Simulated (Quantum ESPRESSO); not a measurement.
# The (110) face of zinc-blende BN (14-atom slab): surface electronic structure, part 4 of 6

Aim: the bands that angle-resolved photoemission would see on the (110) face of zinc-blende BN (14-atom slab), and the vacuum level.

Quantum ESPRESSO 7.5; DFT, PBEsol, plane waves, ultrasoft GBRV pseudopotentials, scalar-relativistic.

So far, gap on the k-mesh (eV): step 2 (relaxing the atoms) 2.19.

## Step 5: Projected DOS and spectra (continued)

Maxima picked by a test of local sharpness, so broad peaks and shoulders can be missing; peaks within 0.45 eV of a curve's cut are left out. Valence peaks, by row:

| photon energy (eV) | binding energy (eV) | height (% of the maximum within 13 eV) | main shell | its share (%) |
| --- | --- | --- | --- | --- |
| 21.2 | 8.05 | 54 | N 2p | 78.53 |
| 21.2 | 5.6 | 68.67 | N 2p | 77.5 |
| 21.2 | 4.65 | 80.77 | N 2p | 78.19 |
| 21.2 | 3.7 | 84.27 | N 2p | 79.67 |
| 21.2 | 3.35 | 81.86 | N 2p | 80.63 |
| 21.2 | 0.2999 | 100 | N 2p | 95.71 |
| 60 | 15.3 | 28.31 | N 2s | 75.42 |
| 60 | 8.05 | 44.63 | N 2p | 78.05 |
| 60 | 5.6 | 52.99 | N 2p | 83.87 |
| 60 | 4.65 | 60.59 | N 2p | 87.03 |
| 60 | 3.7 | 64.32 | N 2p | 89.12 |
| 60 | 0.2999 | 100 | N 2p | 94.51 |
| 100 | 15.3 | 50.82 | N 2s | 85.49 |
| 100 | 8.05 | 50.53 | N 2p | 70.64 |
| 100 | 5.65 | 56.63 | N 2p | 79.79 |
| 100 | 4.7 | 63.16 | N 2p | 84.86 |
| 100 | 3.75 | 65.87 | N 2p | 87.71 |
| 100 | 0.2999 | 100 | N 2p | 90.9 |
| 1487 | 15.3 | 405.2 | N 2s | 96.32 |
| 1487 | 8.05 | 100 | N 2s | 55.98 |
| 1487 | 6.5 | 68.76 | N 2s | 54.75 |
| 1487 | 5.7 | 74.33 | N 2s | 52.97 |
| 1487 | 4.8 | 62.39 | N 2s | 47.31 |
| 1487 | 4.05 | 58.79 | N 2s | 47.84 |
| 1487 | 2.25 | 35.04 | N 2p | 47.91 |
| 1487 | 0.2999 | 91.03 | N 2s | 67.87 |
| 5415 | 15.3 | 474.9 | N 2s | 97.09 |
| 5415 | 8 | 100 | N 2s | 66.97 |
| 5415 | 6.5 | 66 | N 2s | 67.5 |
| 5415 | 5.7 | 69.11 | N 2s | 67.33 |
| 5415 | 4.8 | 53.35 | N 2s | 65.4 |
| 5415 | 4.05 | 49.41 | N 2s | 67.39 |
| 5415 | 2.2 | 24.8 | N 2s | 66.81 |
| 5415 | 0.3499 | 81.27 | N 2s | 89.38 |

The intensity has structure finer than the step of the table below, so its rows give means over 1 eV, whole bins alone (the curve runs from -20.6 to 1.38 eV). Peaks (eV: height): N K -8.1: 51.1, -3.7: 80.3, -0.3: 99.0; N K, E along x -8.4: 59.5, -4.7: 88.1, -3.2: 82.3; N K, E along y -8.5: 51.9, -3.7: 87.9, -0.3: 123; N K, E along z -3.5: 83.1, -0.3: 155; B K -15.2: 65.6, -4.6: 100.0, -0.3: 24.8.

Shapes are the site's partial DOS without matrix elements, which overweights lines from ligand s bands. Intensity against emission energy less the core level's binding energy, zero at the valence-band maximum; means over each step; 7 of 8 lines; values in % of the unpolarised maximum:

| emission energy less the core level's binding energy (eV) | N K | N K, E along x | N K, E along y | N K, E along z | B K | B K, E along x | B K, E along y |
| --- | --- | --- | --- | --- | --- | --- | --- |
| -20 | 0.696 | 0.676 | 0.659 | 0.751 | 8.52 | 9.01 | 8.49 |
| -19 | 1.37 | 1.34 | 1.32 | 1.45 | 18.2 | 19.7 | 18.6 |
| -18 | 2.12 | 2.09 | 2.05 | 2.23 | 29.0 | 31.8 | 29.4 |
| -17 | 2.64 | 2.66 | 2.62 | 2.63 | 40.5 | 46.4 | 41.7 |
| -16 | 2.95 | 2.72 | 2.87 | 3.25 | 57.6 | 66.1 | 58.3 |
| -15 | 2.45 | 2.13 | 2.26 | 2.94 | 62.9 | 75.3 | 63.1 |
| -14 | 1.36 | 1.30 | 1.24 | 1.54 | 26.0 | 35.2 | 22.0 |
| -13 | 1.20 | 1.32 | 1.20 | 1.08 | 6.98 | 8.73 | 6.42 |
| -12 | 1.86 | 2.21 | 1.91 | 1.47 | 4.53 | 5.42 | 4.31 |
| -11 | 5.48 | 7.44 | 5.70 | 3.31 | 7.61 | 9.77 | 7.12 |
| -10 | 18.4 | 20.7 | 19.6 | 15.0 | 23.4 | 24.8 | 21.3 |
| -9 | 37.5 | 42.5 | 41.5 | 28.6 | 41.0 | 43.7 | 38.9 |
| -8 | 47.6 | 52.6 | 45.9 | 44.2 | 46.6 | 42.8 | 49.0 |
| -7 | 42.2 | 51.6 | 39.1 | 35.9 | 47.8 | 50.0 | 51.2 |
| -6 | 56.6 | 63.8 | 54.1 | 51.9 | 70.4 | 72.1 | 70.8 |
| -5 | 67.8 | 77.5 | 63.3 | 62.6 | 88.9 | 95.9 | 89.9 |
| -4 | 77.6 | 76.7 | 78.5 | 77.6 | 97.0 | 94.0 | 92.3 |
| -3 | 73.2 | 75.6 | 71.2 | 72.9 | 81.3 | 83.2 | 77.3 |
| -2 | 50.2 | 48.3 | 51.1 | 51.2 | 45.1 | 43.9 | 41.8 |
| -1 | 30.6 | 20.0 | 30.1 | 41.6 | 14.0 | 15.1 | 12.7 |
| 0 | 47.2 | 9.26 | 58.6 | 73.6 | 11.5 | 9.45 | 10.9 |

Sums over each group's atoms; left-over states aren't shared out by site. Site centres, by row:

| group | element | shell | occupied states | centre of occupied part (eV) | centre up to the window's top (eV) |
| --- | --- | --- | --- | --- | --- |
| layer 1 | N | 2s | 1.243 | -13.49 | -10.91 |
| layer 1 | N | 2p | 4.206 | -3.837 | -3.281 |
| layer 1 | B | 2s | 0.6551 | -10.82 | -7.613 |
| layer 1 | B | 2p | 1.816 | -8.436 | -2.529 |
| layer 2 | B | 2s | 0.6358 | -11.2 | -9.248 |
| layer 2 | B | 2p | 1.999 | -8.746 | -4.909 |
| layer 2 | N | 2s | 1.206 | -15.16 | -12.25 |
| layer 2 | N | 2p | 4.118 | -5.587 | -5 |
| layer 3 | B | 2s | 0.6497 | -11.16 | -9.507 |
| layer 3 | B | 2p | 2.005 | -8.846 | -4.116 |
| layer 3 | N | 2s | 1.215 | -14.84 | -11.72 |
| layer 3 | N | 2p | 4.116 | -5.276 | -4.782 |
| inner group | B | 2s | 1.293 | -11.23 | -9.585 |
| inner group | B | 2p | 4.017 | -8.834 | -4.361 |
| inner group | N | 2s | 2.417 | -15 | -12 |
| inner group | N | 2p | 8.228 | -5.381 | -4.833 |
| other layers | B | 2s | 1.291 | -11.01 | -8.385 |
| other layers | B | 2p | 3.815 | -8.599 | -3.586 |
| other layers | N | 2s | 2.449 | -14.31 | -11.57 |
| other layers | N | 2p | 8.324 | -4.702 | -4.126 |

Window up to 8.8 eV. Shell moments, by row:

| element | shell | occupied states an atom | centre of occupied part (eV) | rms width of occupied part (eV) | centre up to the window's top (eV) | rms width up to the window's top (eV) |
| --- | --- | --- | --- | --- | --- | --- |
| N | 2s | 1.219 | -14.58 | 4.18 | -11.71 | 8.307 |
| N | 2p | 4.142 | -4.976 | 3.216 | -4.418 | 4.016 |
| B | 2s | 0.6464 | -11.09 | 5.374 | -8.869 | 7.72 |
| B | 2p | 1.95 | -8.704 | 5.537 | -3.872 | 8.363 |

Recipe: projected DOS times atomic cross section and asymmetry factor (linear light, 0° from the polarisation), occupied states only, a Lorentzian width of 0.05 eV growing by 0.05 eV per eV of binding energy, and a resolution of 0.2 eV. Each atom is damped by exp[−depth/(λ cos θ)], θ = 45° from the normal, λ from the universal curve. Curves are cut 10 eV under the photon energy, above any shell that the free atom's threshold puts out of reach, or at the lower edge of the window: 11.2 eV at 21.2 eV, 20.6 eV at 60 eV, 20.6 eV at 100 eV, 20.6 eV at 1486.7 eV and 20.6 eV at 5414.7 eV. Matrix elements of the solid and inelastic losses aren't modelled, nor non-dipole terms, which matter above 3 keV.

How the area divides among the shells (%):

| shell | 21.2 eV | 60 eV | 100 eV | 1486.7 eV | 5414.7 eV |
| --- | --- | --- | --- | --- | --- |
| N 2s | 0.0 | 16.7 | 28.4 | 82.4 | 88.8 |
| N 2p | 81.0 | 70.9 | 59.9 | 6.6 | 1.5 |
| B 2s | 2.9 | 5.9 | 7.6 | 10.8 | 9.7 |
| B 2p | 16.2 | 6.5 | 4.1 | 0.2 | 0.1 |

Cross sections used, in Mb an electron:

| shell | 21.2 eV | 60 eV | 100 eV | 1486.7 eV | 5414.7 eV |
| --- | --- | --- | --- | --- | --- |
| N 2s | - | 0.42 | 0.23 | 5.8e-4 | 1.4e-5 |
| N 2p | 3.1 | 0.61 | 0.17 | 2.8e-5 | 1.8e-7 |
| B 2s | 0.80 | 0.29 | 0.12 | 1.4e-4 | 2.8e-6 |
| B 2p | 1.6 | 0.12 | 0.027 | 2.4e-6 | 1.4e-8 |

Measured cost of this study's runs, whether or not they are used above (PBEsol, BN, 14 atoms, k-mesh 10×8×1, cutoff 544.2 eV), all on 4 MPI ranks of Arm Neoverse V1, shared host:

| program | run | wall time |
| --- | --- | --- |
| Quantum ESPRESSO's pw.x | SCF | 66 s |
| Quantum ESPRESSO's projwfc.x | projections | 1.7 s |

Each time is that of one step. Some steps read the files of earlier runs, which need not all be listed here.

(Part 4 of 6 ends here.)

[Hosts, paths, dates, database ids (printed as entryN), source tags and the programs' standing remarks are cut or masked in the printed files.]

[Maps of the electrostatic potential energy from the unnamed code leave out the sawtooth potential of an applied field or a dipole correction, so their vacuum need not be flat; work functions include it.]
